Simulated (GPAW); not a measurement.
# 3d dopants in GaP: moments across the series

One cation of GaP is replaced by one 3d element after another. What moment does each carry?

Main program and level: GPAW 26.7.0; PBE; plane waves with GPAW's PAW setups, scalar-relativistic.

### Step 1. Set-up

Symmetry: P-42m, No. 111, tetragonal system. The conventional cell has a = 10.902 Å, b = 10.902 Å, c = 5.451 Å, α = 90.00°, β = 90.00°, γ = 90.00°. V has 4 P at 2.36 Å nearest. P has 3 Ga at 2.36 Å and 1 V at 2.36 Å nearest. Nearest to Ga lie 4 P at 2.36 Å. Nearest to P lie 4 Ga at 2.36 Å. P has 4 Ga at 2.36 Å nearest. Model cell: substitutional dopants on the host's lattice, its constants typed without a cited source, atoms not relaxed. Farther neighbours are not listed.

This is the first member shown.

### Step 2. The first member

This run shows input and output; the others differ as the table says.

order1.py reads:

```python
import json
import numpy as np
from ase import Atoms
from ase.parallel import paropen, parprint
from gpaw import GPAW

atoms = Atoms(['V', 'P', 'Ga', 'P', 'Ga', 'P', 'Ga', 'P', 'Ga', 'P', 'Ga', 'P', 'Ga', 'P', 'Ga', 'P', 'Ga', 'P', 'Ga', 'P', 'Ga', 'P', 'Ga', 'P', 'Ga', 'P', 'Ga', 'P', 'Ga', 'P', 'Ga', 'P'],
    cell=[[10.902, 0.0, 0.0],
         [0.0, 10.902, 0.0],
         [0.0, 0.0, 5.451]],
    scaled_positions=[[0.0, 0.0, 0.0],
         [0.125, 0.125, 0.25],
         [0.0, 0.25, 0.5],
         [0.125, 0.375, 0.75],
         [0.25, 0.0, 0.5],
         [0.375, 0.125, 0.75],
         [0.25, 0.25, 0.0],
         [0.375, 0.375, 0.25],
         [0.0, 0.5, 0.0],
         [0.125, 0.625, 0.25],
         [0.0, 0.75, 0.5],
         [0.125, 0.875, 0.75],
         [0.25, 0.5, 0.5],
         [0.375, 0.625, 0.75],
         [0.25, 0.75, 0.0],
         [0.375, 0.875, 0.25],
         [0.5, 0.0, 0.0],
         [0.625, 0.125, 0.25],
         [0.5, 0.25, 0.5],
         [0.625, 0.375, 0.75],
         [0.75, 0.0, 0.5],
         [0.875, 0.125, 0.75],
         [0.75, 0.25, 0.0],
         [0.875, 0.375, 0.25],
         [0.5, 0.5, 0.0],
         [0.625, 0.625, 0.25],
         [0.5, 0.75, 0.5],
         [0.625, 0.875, 0.75],
         [0.75, 0.5, 0.5],
         [0.875, 0.625, 0.75],
         [0.75, 0.75, 0.0],
         [0.875, 0.875, 0.25]],
    pbc=True,
    magmoms=[2.0, 0.0, 0.0, 0.0, 0.0, 0.0, 0.0, 0.0, 0.0, 0.0, 0.0, 0.0, 0.0, 0.0, 0.0, 0.0, 0.0, 0.0, 0.0, 0.0, 0.0, 0.0, 0.0, 0.0, 0.0, 0.0, 0.0, 0.0, 0.0, 0.0, 0.0, 0.0])
atoms.calc = GPAW(mode={'name': 'pw', 'ecut': 450},
    xc='PBE',
    kpts={'size': (3, 3, 5), 'gamma': True},
    occupations={'name': 'fermi-dirac', 'width': 0.05},
    convergence={'density': 1e-05, 'energy': 1e-05},
    maxiter=200,
    mixer={'name': 'pulay', 'beta': 0.05, 'nmaxold': 6, 'weight': 50},
    symmetry={'tolerance': 1e-4},
    txt='order1.txt')
e = atoms.get_potential_energy(force_consistent=True)
res = {'free_energy': e, 'energy_sigma0': atoms.get_potential_energy(), 'fermi_energy': atoms.calc.get_fermi_level()}
res['moments'] = atoms.get_magnetic_moments().tolist()
res['total'] = atoms.get_magnetic_moment()
parprint('site moments (muB):', np.round(res['moments'], 3))
parprint(f"total moment: {res['total']:.3f} muB")
parprint(f'free energy: {e:.6f} eV')
atoms.calc.write('order1.gpw')
with paropen('results.json', 'w') as f:
    json.dump(res, f)
```

On the command line:

```
$ OMP_NUM_THREADS=1 mpirun -n 4 gpaw python order1.py > order1.log
```

Numbers of over 12 decimals in the logs are rounded to 6 here.

The log of the run:

```text
site moments (muB): [ 1.656e+00 -2.300e-02  1.500e-02  0.000e+00  1.500e-02  0.000e+00
  7.000e-03 -1.000e-03  0.000e+00  0.000e+00  1.500e-02 -2.300e-02
  0.000e+00 -1.000e-03  7.000e-03  0.000e+00  0.000e+00  0.000e+00
  0.000e+00 -1.000e-03  1.500e-02 -2.300e-02  7.000e-03  0.000e+00
  0.000e+00 -1.000e-03  0.000e+00  0.000e+00  0.000e+00  0.000e+00
  7.000e-03 -2.300e-02]
total moment: 2.000 muB
free energy: -149.246599 eV

--- order1.txt ---
Input parameters:
  mode=PW(ecut=450),
  convergence={'density': 1e-05, 'energy': 1e-05},
  kpts=MonkhorstPack(size=(3, 3, 5), gamma=True),
  maxiter=200,
  mixer=Pulay(name='pulay', nmaxold=6, beta=0.05, weight=50, sigma=0.015, g_ss=None),
  occupations=Occupations(name='fermi-dirac', width=0.05),
  symmetry=Symmetry(tolerance=0.0001),
  xc=XC(name='PBE')

Diagonalizing LCAO Hamiltonian
Converting LCAO to pw mode
        .--------------------------.
       /|                          |
      / |                          |
     /  |  P            P          |
    /   |      P             P     |
   /  Ga|           Ga             |
  /    P|        P   P         P   |
 *      .--Ga------------Ga--------.
 |     / P  P         P   P       /
 | Ga /      Ga Ga         Ga    /
 |   /        P            P    /
 |  /P  Ga        GP Ga        /
 | /      Ga           Ga     /
 |/                          /
 V------------Ga------------*

Atoms  # Å, Bohr magnetons
|    | symbol |        x |        y |        z |    initial magnetic moments |
|----|--------|----------|----------|----------|-----------------------------|
[...]
----------------------------
  Free energy:    -149.246599
  Extrapolated:   -149.246549

dipole moment: (-109.383587, -109.383587, -110.244420)  # |e|*Ang

Total magnetic moment: (0.000000, 0.000000, 1.999998)

Local magnetic moments
|        x |        y |         z |
|----------|----------|-----------|
| 0.000000 | 0.000000 |  1.656188 |  # V    0
| 0.000000 | 0.000000 | -0.023356 |  # P    1
| 0.000000 | 0.000000 |  0.014506 |  # Ga   2
| 0.000000 | 0.000000 |  0.000347 |  # P    3
| 0.000000 | 0.000000 |  0.014506 |  # Ga   4
[...]
| 0.000000 | 0.000000 |  0.000060 |  # Ga  28
| 0.000000 | 0.000000 |  0.000347 |  # P   29
| 0.000000 | 0.000000 |  0.007483 |  # Ga  30
| 0.000000 | 0.000000 | -0.023356 |  # P   31

Fermi level: 5.611
Eigenvalues  # (at kpt = [0.000, 0.000, 0.000])
| band index |      eig [eV] | occ [0-1] |      eig [eV] | occ [0-1] |
|------------|---------------|-----------|---------------|-----------|
|          0 |       -59.323 |     1.000 |       -57.642 |     1.000 |
|        ... |               |           |               |           |
|         61 |         3.524 |     1.000 |         3.683 |     1.000 |
|         62 |         3.689 |     1.000 |         3.766 |     1.000 |
|         63 |         3.689 |     1.000 |         3.767 |     1.000 |
|         64 |         3.765 |     1.000 |         3.767 |     1.000 |
[...]
|         74 |         6.973 |     0.000 |         7.009 |     0.000 |
|         75 |         6.973 |     0.000 |         7.082 |     0.000 |
|         76 |         6.994 |     0.000 |         7.149 |     0.000 |
|        ... |               |           |               |           |
|         87 |         8.629 |     0.000 |         8.825 |     0.000 |

Gap: 0.783 eV
Transition (v -> c):
  (s=0, k=2, n=69, [0.00, 0.00, 0.40]) -> (s=0, k=6, n=70, [0.33, 0.33, 0.00])
Direct/indirect transitions are different
Direct gap: 0.917 eV
Transition at: (s=0, k=8, n=69, [0.33, 0.33, 0.40])

[key lines of the parts left out:]
Converged in 35 steps
```

The job ended after 5.1 min (4 MPI ranks of INTEL XEON PLATINUM 8581C at 2.30GHz (Emerald Rapids), shared host; peak memory 2.1 GiB).

After 35 cycles the largest moment stands at 1.66 μB.

### Step 3. The series

All use a 3×3×5 mesh. Each dopant starts with a moment; a run without spin polarisation gives the energy that the moment gains.

```csv
dopant,moment in its sphere (μB),net moment (μB a cell),largest moment elsewhere (μB),gain by spin polarisation (meV)
V,+1.66,2.00,-0.02,595
Cr,+2.68,3.00,-0.04,711
Mn,+3.48,4.00,-0.02,831
Fe,+3.18,4.61,+0.05,588
Ni,+1.11,2.50,+0.08,134
Cu,-0.00,0.00,-0.00,-0
```

### Step 4. What came out

* largest net moment: 4.61 μB (Fe)
* within 0.02 of a whole number of μB: V 2.00, Cr 3.00, Mn 4.00
* no settled moment: Cu

In words: The net moment is largest for Fe, 4.61 μB, and vanishes or is a mere residue for Cu. V, Cr and Mn give a whole number of μB, as a fixed count of unpaired electrons does. Each dopant had one start, so another spin state can lie lower; in so small a cell the dopant levels widen into bands, and with the smearing this can quench a moment. The atoms were not relaxed, which can shift moments and couplings. Trends hold for the rows shown; the series may have further members. Spin–orbit coupling is left out.

[Logs and program files are shortened in this print: banners, set-up blocks, solver, clock and traceback lines can be left out without a mark of their own.]

[Logs are printed without paths, hosts, clocks, repeated set-up lines and the standing remarks that a program may print on its own settings, such as how far it seeks lower states.]

[Hosts, paths, dates, database ids (printed as entryN), source tags and the programs' standing remarks are cut or masked in the printed files.]

[Where a cell is said to come from a database of computed structures, the database is the Materials Project.]
